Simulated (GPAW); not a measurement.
# A Pt chain with a Ni atom bridging one bond: relaxation, then transmission at several levels

Aim: the conductance of a Pt chain with a Ni atom bridging one bond after relaxation, and whether geometry, basis or functional moves it most.

Main program and level: GPAW 26.7.0; GPAW LCAO, PAW setups; relaxation of the junction within the symmetry of its start, lead ends held, in the first sound run; inputs show where later runs differ.

## 1. Set-up

The cell holds 17 atoms: 16 Pt and 1 Ni. Cell: a = 9.000 Å, b = 9.000 Å, c = 38.600 Å, α = 90.0°, β = 90.0°, γ = 90.0°. Regions: left lead, 8 atoms (8 Pt); channel, 1 atom (1 Ni); right lead, 8 atoms (8 Pt). Vacuum lies along a and b. The structure is stacked along c, and the current runs across the ab planes.

## 2. Relaxation

Transmission follows bond lengths closely, so the atoms between the held lead ends are relaxed first, within whatever symmetry the start has.

run.py reads:

```python
import json
from ase import Atoms
from ase.constraints import FixAtoms
from ase.optimize import BFGS
from gpaw import GPAW, FermiDirac

device = Atoms(
    ['Pt', 'Pt', 'Pt', 'Pt', 'Pt', 'Pt', 'Pt', 'Pt', 'Ni', 'Pt', 'Pt', 'Pt', 'Pt', 'Pt', 'Pt', 'Pt', 'Pt'],
    positions=[
        [4.50000, 4.50000, 1.20000],
        [4.50000, 4.50000, 3.60000],
        [4.50000, 4.50000, 6.00000],
        [4.50000, 4.50000, 8.40000],
        [4.50000, 4.50000, 10.80000],
        [4.50000, 4.50000, 13.20000],
        [4.50000, 4.50000, 15.60000],
        [4.50000, 4.50000, 18.00000],
        [6.33239, 4.50000, 19.30000],
        [4.50000, 4.50000, 20.60000],
        [4.50000, 4.50000, 23.00000],
        [4.50000, 4.50000, 25.40000],
        [4.50000, 4.50000, 27.80000],
        [4.50000, 4.50000, 30.20000],
        [4.50000, 4.50000, 32.60000],
        [4.50000, 4.50000, 35.00000],
        [4.50000, 4.50000, 37.40000]],
    cell=[[9.0, 0.0, 0.0], [0.0, 9.0, 0.0], [0.0, 0.0, 38.6]],
    pbc=True,
    magmoms=[0.0, 0.0, 0.0, 0.0, 0.0, 0.0, 0.0, 0.0, 1.0, 0.0, 0.0, 0.0, 0.0, 0.0, 0.0, 0.0, 0.0])

device.set_constraint(FixAtoms([0, 1, 2, 3, 4, 5, 6, 10, 11, 12, 13, 14, 15, 16]))
device.calc = GPAW(mode='lcao', basis='dzp', xc='PBE', h=0.18,
                   kpts={'size': (1, 1, 2), 'gamma': True},
                   symmetry={'tolerance': 1e-3, 'extra_ids': [1, 1, 1, 1, 1, 1, 1, 0, 0, 0, 1, 1, 1, 1, 1, 1, 1]},
                   occupations=FermiDirac(0.1), maxiter=250,
                   mixer=dict(beta=0.05, nmaxold=8, weight=100.0),
                   convergence=dict(density=0.0001), txt='relax.txt')
path = []
opt = BFGS(device, maxstep=0.15)
opt.attach(lambda: path.append((device.get_potential_energy(), device.positions.tolist(), device.get_forces().tolist())))
relaxed = bool(opt.run(fmax=0.05, steps=50))
json.dump(dict(relaxed=relaxed, path=path, positions=device.positions.tolist(), moments=device.get_magnetic_moments().tolist(),
               forces=device.get_forces(apply_constraint=False).tolist()), open('result.json', 'w'))
```

Launch:

```bash
$ OMP_NUM_THREADS=1 OPENBLAS_NUM_THREADS=1 python run.py
```

What it wrote:

```text
Step          Energy          fmax
BFGS:    0      -52.651121        1.971832
BFGS:    1      -52.720706        1.061433
BFGS:    2      -52.765153        0.501533
BFGS:    3      -52.776686        0.343536
BFGS:    4      -52.780580        0.186726
BFGS:    5      -52.781597        0.142135
BFGS:    6      -52.782214        0.127402
BFGS:    7      -52.782847        0.184548
BFGS:    8      -52.787743        0.299489
BFGS:    9      -52.801988        0.689187
BFGS:   10      -52.823274        1.155732
BFGS:   11      -52.850335        1.535611
BFGS:   12      -52.874961        1.864150
BFGS:   13      -52.916331        1.922096
BFGS:   14      -52.985213        1.600588
BFGS:   15      -53.071620        0.596904
BFGS:   16      -53.088836        0.222079
BFGS:   17      -53.095264        0.186271
BFGS:   18      -53.097856        0.113294
BFGS:   19      -53.099009        0.023328
```

Wall time 1.7 h (1 thread of Arm Neoverse V1, shared host); peak memory 2.5 GiB.

The steps of the relaxation:

```tsv
step	energy less that of the first step (eV)	largest force (eV/Å)
1	0.0000	1.9718
2	-0.0681	1.0614
3	-0.1103	0.5015
4	-0.1205	0.3435
5	-0.1238	0.1867
6	-0.1246	0.1421
7	-0.1253	0.1274
8	-0.1261	0.1845
9	-0.1314	0.2995
10	-0.1461	0.6892
11	-0.1664	1.1557
12	-0.1910	1.5356
13	-0.2119	1.8641
14	-0.2485	1.9221
15	-0.3113	1.6006
16	-0.3947	0.5969
17	-0.4121	0.2221
18	-0.4183	0.1863
19	-0.4214	0.1133
20	-0.4223	0.0233
```

The atoms that moved most (Å):

```tsv
atom	dx	dy	dz	length
Pt8	-0.973	0.000	-0.106	0.978
Pt10	-0.973	0.000	0.106	0.978
Ni9	-0.949	0.000	0.000	0.949
```

Final coordinates:

```cif
data_structure
_symmetry_space_group_name_H-M 'P 1'
_symmetry_Int_Tables_number 1
_cell_length_a 9.0000
_cell_length_b 9.0000
_cell_length_c 38.6000
_cell_angle_alpha 90.000
_cell_angle_beta 90.000
_cell_angle_gamma 90.000
_cell_volume 3126.60
loop_
_atom_site_label
_atom_site_type_symbol
_atom_site_fract_x
_atom_site_fract_y
_atom_site_fract_z
_atom_site_occupancy
Pt1 Pt 0.50000 0.50000 0.03109 1
Pt2 Pt 0.50000 0.50000 0.09326 1
Pt3 Pt 0.50000 0.50000 0.15544 1
Pt4 Pt 0.50000 0.50000 0.21762 1
Pt5 Pt 0.50000 0.50000 0.27979 1
Pt6 Pt 0.50000 0.50000 0.34197 1
Pt7 Pt 0.50000 0.50000 0.40415 1
Pt8 Pt 0.39193 0.50000 0.46358 1
Ni9 Ni 0.59810 0.50000 0.50000 1
Pt10 Pt 0.39193 0.50000 0.53642 1
Pt11 Pt 0.50000 0.50000 0.59585 1
Pt12 Pt 0.50000 0.50000 0.65803 1
Pt13 Pt 0.50000 0.50000 0.72021 1
Pt14 Pt 0.50000 0.50000 0.78238 1
Pt15 Pt 0.50000 0.50000 0.84456 1
Pt16 Pt 0.50000 0.50000 0.90674 1
Pt17 Pt 0.50000 0.50000 0.96891 1
```

Numbers from this step:

```
sum of the site moments : 1.985 μB
```

Site moment by atom:

```tsv
atom	site moment (μB)
Pt1	-0.01
Pt2	0.01
Pt3	0.01
Pt4	-0.02
Pt5	-0.03
Pt6	0.00
Pt7	0.09
Pt8	0.34
Ni9	1.17
Pt10	0.34
Pt11	0.09
Pt12	0.00
Pt13	-0.03
Pt14	-0.02
Pt15	0.01
Pt16	0.01
Pt17	-0.01
```

The relaxation lowered the energy of the cell by 0.422 eV (energies extrapolated to zero smearing; the optimiser's log prints free energies). The largest force left on a free atom is 0.023 eV/Å.

## 3. GPAW, dzp

The script solves lead and junction separately, takes H and S in the orbital basis, and joins semi-infinite leads through their self-energies; the dzp basis is the working standard.

This step: GPAW LCAO, PAW setups; Landauer transmission from Green's functions with principal layers (ASE), zero bias (GPAW 26.7.0).

run.py reads:

```python
import json
import numpy as np
from ase import Atoms
from ase.transport.calculators import TransportCalculator
from gpaw import GPAW, FermiDirac
from gpaw.lcao.tools import get_lcao_hamiltonian
from scipy.linalg import eigh

# The junction with lead layers at both ends, along the third cell vector
device = Atoms(
    ['Pt', 'Pt', 'Pt', 'Pt', 'Pt', 'Pt', 'Pt', 'Pt', 'Ni', 'Pt', 'Pt', 'Pt', 'Pt', 'Pt', 'Pt', 'Pt', 'Pt'],
    positions=[
        [4.50000, 4.50000, 1.20000],
        [4.50000, 4.50000, 3.60000],
        [4.50000, 4.50000, 6.00000],
        [4.50000, 4.50000, 8.40000],
        [4.50000, 4.50000, 10.80000],
        [4.50000, 4.50000, 13.20000],
        [4.50000, 4.50000, 15.60000],
        [3.52736, 4.50000, 17.89435],
        [5.38290, 4.50000, 19.30000],
        [3.52736, 4.50000, 20.70565],
        [4.50000, 4.50000, 23.00000],
        [4.50000, 4.50000, 25.40000],
        [4.50000, 4.50000, 27.80000],
        [4.50000, 4.50000, 30.20000],
        [4.50000, 4.50000, 32.60000],
        [4.50000, 4.50000, 35.00000],
        [4.50000, 4.50000, 37.40000]],
    cell=[[9.0, 0.0, 0.0], [0.0, 9.0, 0.0], [0.0, 0.0, 38.6]],
    pbc=True,
    magmoms=[0.0, 0.0, 0.0, 0.0, 0.0, 0.0, 0.0, 0.0, 1.0, 0.0, 0.0, 0.0, 0.0, 0.0, 0.0, 0.0, 0.0])

# One principal layer of the lead: the first 5 atoms of the device
lead = Atoms(
    ['Pt', 'Pt', 'Pt', 'Pt', 'Pt'],
    positions=[
        [4.50000, 4.50000, 1.20000],
        [4.50000, 4.50000, 3.60000],
        [4.50000, 4.50000, 6.00000],
        [4.50000, 4.50000, 8.40000],
        [4.50000, 4.50000, 10.80000]],
    cell=[[9.0, 0.0, 0.0], [0.0, 9.0, 0.0], [0.0, 0.0, 12.0]],
    pbc=True,
    magmoms=[0.0, 0.0, 0.0, 0.0, 0.0])

settings = dict(mode='lcao', basis='dzp', xc='PBE', h=0.18,
                occupations=FermiDirac(0.1), maxiter=250,
                mixer=dict(beta=0.05, nmaxold=8, weight=100.0),
                convergence=dict(density=0.0001))
energies = np.arange(-2, 2 + 1e-9, 0.025)
eta = 0.0001
n1, n2 = 1, 1
# k and -k transmit alike, so half of the mesh across the current serves
mesh = [(i, j) for i in range(n1) for j in range(n2) if (i, j) <= (-i % n1, -j % n2)]
weights = np.array([1 if (i, j) == (-i % n1, -j % n2) else 2 for i, j in mesh]) / (n1 * n2)

# [... helper functions left out ...]
fermi_lead = ground_state(lead, (1, 1, 10), 'lead.txt')
fermi_device = ground_state(device, (1, 1, 2), 'device.txt')
# [... loop over the mesh left out, but for ...]
        # Shift the lead onto the potential of the device's first layer
        shift = ((H[:, 0, 0] - H0[:, 0, 0]) / S0[0, 0]).real.mean()
# [...]
kT = 8.617333e-5 * 300
bias = [0.1, 0.2, 0.5, 1.0, 1.5, 2.0]
# [... integrals and printing left out ...]
```

What it wrote:

```text
basis functions: device 459, principal layer 135
Fermi level: lead -4.5366 eV, device -4.3191 eV; lead shifted by -0.0006 eV
largest coupling past the next layer 8.09e-06 eV, largest misfit of the first layer 0.231 eV
  E-E_F (eV)   T up        T down      [channel counts left out]
    -2.000    1.8549e+00  1.9317e+00
    -1.975    1.8769e+00  1.8743e+00
    -1.950    1.8977e+00  1.8184e+00
    -1.925    1.9172e+00  1.7648e+00
    -1.900    1.9354e+00  1.7142e+00
    -1.875    1.9526e+00  1.6677e+00
    -1.850    1.9688e+00  1.6260e+00
    -1.825    1.9842e+00  1.5899e+00
    -1.800    1.9994e+00  1.5597e+00
    -1.775    2.0147e+00  1.5357e+00
    -1.750    2.0309e+00  1.5176e+00
    -1.725    2.0492e+00  1.5049e+00
    -1.700    2.0722e+00  1.4968e+00
    -1.675    2.1055e+00  1.4920e+00
    -1.650    2.1657e+00  1.4890e+00
    -1.625    2.3007e+00  1.4853e+00
[...]
1.825    9.7955e-01  9.8374e-01
     1.850    9.7814e-01  9.8258e-01
     1.875    9.7672e-01  9.8137e-01
     1.900    9.7529e-01  9.8014e-01
     1.925    9.7385e-01  9.7888e-01
     1.950    9.7240e-01  9.7761e-01
     1.975    9.7096e-01  9.7632e-01
     2.000    9.6951e-01  9.7502e-01
conductance at 300 K: 1.6035 G0 a cell; thermopower 0.3604 uV/K
current from the zero-bias T(E) at 0.1 V: 12.558 uA
current from the zero-bias T(E) at 0.2 V: 25.638 uA
current from the zero-bias T(E) at 0.5 V: 65.409 uA
current from the zero-bias T(E) at 1.0 V: 137.26 uA
current from the zero-bias T(E) at 1.5 V: 201.56 uA
current from the zero-bias T(E) at 2.0 V: 268.45 uA
```

Elapsed: 20 min, on 1 thread; peak memory 2.7 GiB.

This step gave:

```
conductance                                    : 1.603 G₀
largest coupling past the next principal layer : 8.09e-6 eV
largest misfit of the first principal layer    : 0.2306 eV
shift that aligns the lead                     : -5.68e-4 eV
basis functions of the junction                : 459
basis functions of a principal layer           : 135
transmission at the Fermi level, spin up       : 1.740
transmission at the Fermi level, spin down     : 1.421
```

Each spin. The transmission, zone mean by energy, zero at the Fermi level:

```tsv
energy (eV)	T, spin up	T, spin down
-2.000	1.85	1.93
-1.900	1.94	1.71
-1.800	2.00	1.56
-1.700	2.07	1.50
-1.625	2.30	1.49
-1.600	1.38	1.47
-1.550	2.66	2.03
-1.500	2.34	1.66
-1.400	2.01	1.76
-1.300	1.63	2.41
-1.200	1.70	2.60
-1.100	2.52	2.34
-1.000	2.73	2.36
-0.950	2.92	2.49
-0.900	2.77	2.58
-0.800	2.49	2.59
-0.700	2.58	2.66
-0.650	2.65	2.69
-0.600	2.60	2.63
-0.500	2.47	2.38
-0.400	2.70	2.50
-0.300	2.40	2.67
-0.200	2.06	1.68
-0.100	1.91	1.79
0.000	1.74	1.42
0.050	1.64	1.91
0.100	1.53	1.77
0.200	1.29	1.65
0.300	1.10	1.52
0.400	1.07	1.39
0.500	1.00	0.962
0.600	0.923	0.494
0.700	0.818	0.589
0.800	0.896	0.702
0.900	0.949	0.830
1.000	0.974	0.903
1.100	0.988	0.946
1.200	0.938	0.971
1.300	0.999	0.984
1.400	0.998	0.987
1.500	0.995	0.596
1.600	0.991	0.989
1.700	0.986	0.989
1.800	0.981	0.985
1.900	0.975	0.980
2.000	0.970	0.975
```

Not self-consistent under bias; the bias window is split evenly. The current through one cell, from the zero-bias transmission by bias:

```tsv
bias (V)	current through one cell, from the zero-bias transmission (μA)
0.100	12.6
0.200	25.6
0.500	65.4
1.000	137
1.500	202
2.000	268
```

Table of transmission of the three most open eigenchannels by energy, zero at the Fermi level:

```tsv
energy (eV)	channel 1 up	channel 2 up	channel 3 up	channel 1 down	channel 2 down	channel 3 down
-2.000	0.998	0.647	0.209	0.983	0.609	0.340
-1.800	0.988	0.681	0.330	0.913	0.626	0.0207
-1.600	0.993	0.366	0.0247	0.792	0.623	0.0596
-1.400	0.772	0.602	0.337	0.903	0.652	0.166
-1.200	0.588	0.569	0.366	0.995	0.794	0.500
-1.000	0.903	0.871	0.590	0.995	0.551	0.476
-0.800	0.988	0.782	0.492	0.996	0.588	0.572
-0.600	0.973	0.700	0.665	0.974	0.803	0.443
-0.400	0.954	0.867	0.567	0.974	0.887	0.591
-0.200	0.933	0.580	0.500	0.832	0.805	0.0413
0.000	0.894	0.414	0.400	0.958	0.375	0.0506
0.200	0.844	0.287	0.141	0.995	0.579	0.0405
0.400	0.879	0.175	0.0162	0.988	0.389	0.0146
0.600	0.839	0.0734	0.0111	0.301	0.174	0.0190
0.800	0.896	6.7e-7	5.2e-11	0.702	7.7e-7	9.9e-11
1.000	0.974	6.8e-7	0	0.903	7.8e-7	0
1.200	0.938	6.7e-7	1.5e-11	0.971	8.0e-7	0
1.400	0.998	7.1e-7	0	0.987	8.1e-7	0
1.600	0.991	7.2e-7	0	0.989	8.3e-7	0
1.800	0.981	7.3e-7	0	0.985	8.4e-7	0
2.000	0.970	7.3e-7	0	0.975	8.5e-7	0
```

Site moment by atom:

```tsv
atom	site moment (μB)
Pt1	-0.01
Pt2	0.01
Pt3	0.02
Pt4	-0.02
Pt5	-0.03
Pt6	0.00
Pt7	0.09
Pt8	0.34
Ni9	1.17
Pt10	0.34
Pt11	0.09
Pt12	0.00
Pt13	-0.03
Pt14	-0.02
Pt15	0.02
Pt16	0.01
Pt17	-0.01
```

Couplings past the next layer reach 8.1e-6 eV, small enough to drop; the matrix elements of the cell's first layer differ from the bulk lead's by up to 0.23 eV. That layer keeps its own values in the calculation, and only beyond it is the lead taken as perfect. The Fermi levels of lead and junction count from different zeros of potential, one for each periodic cell; with both set to zero, the small remaining shift is what aligns them. Without spin-orbit coupling, which is large for these atoms, channel counts and T are those of the scalar-relativistic bands. By hand: G = 1.603 × 77.48 μS = 124 μS, a resistance of 8.05 kΩ; at 0.1 V a linear junction would pass 12.4 μA, and the integral over the bias window gives 12.6 μA.

## 4. Single-zeta polarised basis

The second zeta is dropped, the polarisation orbitals stay.

Edit run.py of step 3 so:

```diff
@@ -46,3 +46,3 @@
 
-settings = dict(mode='lcao', basis='dzp', xc='PBE', h=0.18,
+settings = dict(mode='lcao', basis='szp(dzp)', xc='PBE', h=0.18,
                 occupations=FermiDirac(0.1), maxiter=250,
```

What it wrote:

```text
basis functions: device 255, principal layer 75
Fermi level: lead -4.6628 eV, device -4.3917 eV; lead shifted by 0.0016 eV
largest coupling past the next layer 8.13e-06 eV, largest misfit of the first layer 0.239 eV
  E-E_F (eV)   T up        T down      [channel counts left out]
    -2.000    1.9891e+00  1.7712e+00
    -1.975    2.0102e+00  1.7227e+00
    -1.950    2.0301e+00  1.6778e+00
    -1.925    2.0492e+00  1.6374e+00
    -1.900    2.0677e+00  1.6022e+00
    -1.875    2.0862e+00  1.5728e+00
    -1.850    2.1053e+00  1.5496e+00
    -1.825    2.1262e+00  1.5325e+00
    -1.800    2.1506e+00  1.5214e+00
    -1.775    2.1822e+00  1.5157e+00
    -1.750    2.2287e+00  1.5148e+00
    -1.725    2.3079e+00  1.5176e+00
    -1.700    2.3640e+00  1.5234e+00
    -1.675    1.4448e+00  1.5313e+00
    -1.650    1.7570e+00  1.5404e+00
    -1.625    1.8761e+00  1.5502e+00
[...]
1.825    9.8082e-01  9.8711e-01
     1.850    9.7958e-01  9.8590e-01
     1.875    9.7833e-01  9.8467e-01
     1.900    9.7707e-01  9.8343e-01
     1.925    9.7581e-01  9.8218e-01
     1.950    9.7456e-01  9.8092e-01
     1.975    9.7330e-01  9.7966e-01
     2.000    9.7205e-01  9.7840e-01
conductance at 300 K: 1.5983 G0 a cell; thermopower 11.49 uV/K
current from the zero-bias T(E) at 0.1 V: 12.447 uA
current from the zero-bias T(E) at 0.2 V: 25.102 uA
current from the zero-bias T(E) at 0.5 V: 63.698 uA
current from the zero-bias T(E) at 1.0 V: 133.85 uA
current from the zero-bias T(E) at 1.5 V: 196.4 uA
current from the zero-bias T(E) at 2.0 V: 261.8 uA
```

The job ended after 9.9 min (1 thread; peak memory 2.6 GiB).

This step gave:

| Property | Result |
| --- | --- |
| conductance | 1.598 G₀ |
| thermopower | 11.49 μV/K |
| largest coupling past the next principal layer | 8.13e-6 eV |
| largest misfit of the first principal layer | 0.2391 eV |
| shift that aligns the lead | 0.001560 eV |
| basis functions of the junction | 255 |
| basis functions of a principal layer | 75 |
| transmission at the Fermi level, spin up | 1.692 |
| transmission at the Fermi level, spin down | 1.161 |

Each spin. Table of transmission, zone mean by energy, zero at the Fermi level:

```tsv
energy (eV)	T, spin up	T, spin down
-2.000	1.99	1.77
-1.900	2.07	1.60
-1.800	2.15	1.52
-1.700	2.36	1.52
-1.600	1.92	1.56
-1.500	1.81	1.60
-1.450	2.52	2.56
-1.400	1.84	1.95
-1.300	1.60	2.34
-1.200	2.56	2.33
-1.100	2.34	2.19
-1.050	2.67	2.22
-1.000	2.45	2.31
-0.900	2.48	2.52
-0.800	2.50	2.52
-0.700	2.57	2.60
-0.675	2.58	2.61
-0.600	2.47	2.48
-0.500	2.41	2.30
-0.425	2.67	2.46
-0.400	2.63	2.41
-0.300	2.30	2.59
-0.200	2.00	1.61
-0.100	1.87	1.68
0.000	1.69	1.16
0.100	1.47	1.86
0.200	1.26	1.64
0.300	1.12	1.50
0.400	1.06	1.38
0.500	0.979	0.938
0.600	0.890	0.497
0.700	0.848	0.576
0.800	0.932	0.768
0.900	0.966	0.868
1.000	0.985	0.925
1.100	0.994	0.958
1.200	0.998	0.977
1.300	0.999	0.958
1.400	0.998	0.999
1.500	0.995	0.998
1.600	0.991	0.996
1.700	0.987	0.993
1.800	0.982	0.988
1.900	0.977	0.983
2.000	0.972	0.978
```

Not self-consistent under bias; the bias window is split evenly. Current through one cell, from the zero-bias transmission against bias:

```tsv
bias (V)	current through one cell, from the zero-bias transmission (μA)
0.100	12.4
0.200	25.1
0.500	63.7
1.000	134
1.500	196
2.000	262
```

Table of transmission of the three most open eigenchannels by energy, zero at the Fermi level:

```tsv
energy (eV)	channel 1 up	channel 2 up	channel 3 up	channel 1 down	channel 2 down	channel 3 down
-2.0000	0.997	0.668	0.324	0.971	0.614	0.186
-1.7500	0.995	0.803	0.430	0.865	0.634	0.0151
-1.5000	0.859	0.542	0.406	0.730	0.678	0.189
-1.2500	0.577	0.550	0.496	0.855	0.453	0.433
-1.0000	0.991	0.674	0.568	0.997	0.537	0.432
-0.7500	0.996	0.685	0.586	0.983	0.632	0.553
-0.5000	0.985	0.706	0.535	0.907	0.740	0.404
-0.2500	0.946	0.654	0.440	0.850	0.713	0.0432
0.0000	0.909	0.424	0.332	0.944	0.138	0.0407
0.2500	0.860	0.249	0.0459	0.996	0.534	0.0308
0.5000	0.859	0.106	0.0138	0.678	0.259	0.00150
0.7500	0.903	1.3e-7	7.0e-11	0.691	1.3e-7	1.1e-10
1.0000	0.985	1.6e-7	3.5e-10	0.925	1.3e-7	0
1.2500	0.999	1.3e-7	0	0.980	1.3e-7	0
1.5000	0.995	1.3e-7	0	0.998	1.3e-7	0
1.7500	0.985	1.3e-7	0	0.991	1.4e-7	0
2.0000	0.972	1.4e-7	0	0.978	1.4e-7	0
```

Site moment by atom:

```tsv
atom	site moment (μB)
Pt1	0.00
Pt2	0.01
Pt3	0.01
Pt4	-0.02
Pt5	-0.03
Pt6	0.02
Pt7	0.11
Pt8	0.32
Ni9	1.34
Pt10	0.32
Pt11	0.11
Pt12	0.02
Pt13	-0.03
Pt14	-0.02
Pt15	0.01
Pt16	0.01
Pt17	0.00
```

The conductance, 1.60 G₀, lies 0.3 % below that of the dzp run.

(Part 1 of 2 ends here.)

[Logs are printed without paths, hosts, clocks, repeated set-up lines and the standing remarks that a program may print on its own settings, such as how far it seeks lower states.]

[Hosts, paths, dates, database ids (printed as entryN), source tags and the programs' standing remarks are cut or masked in the printed files.]
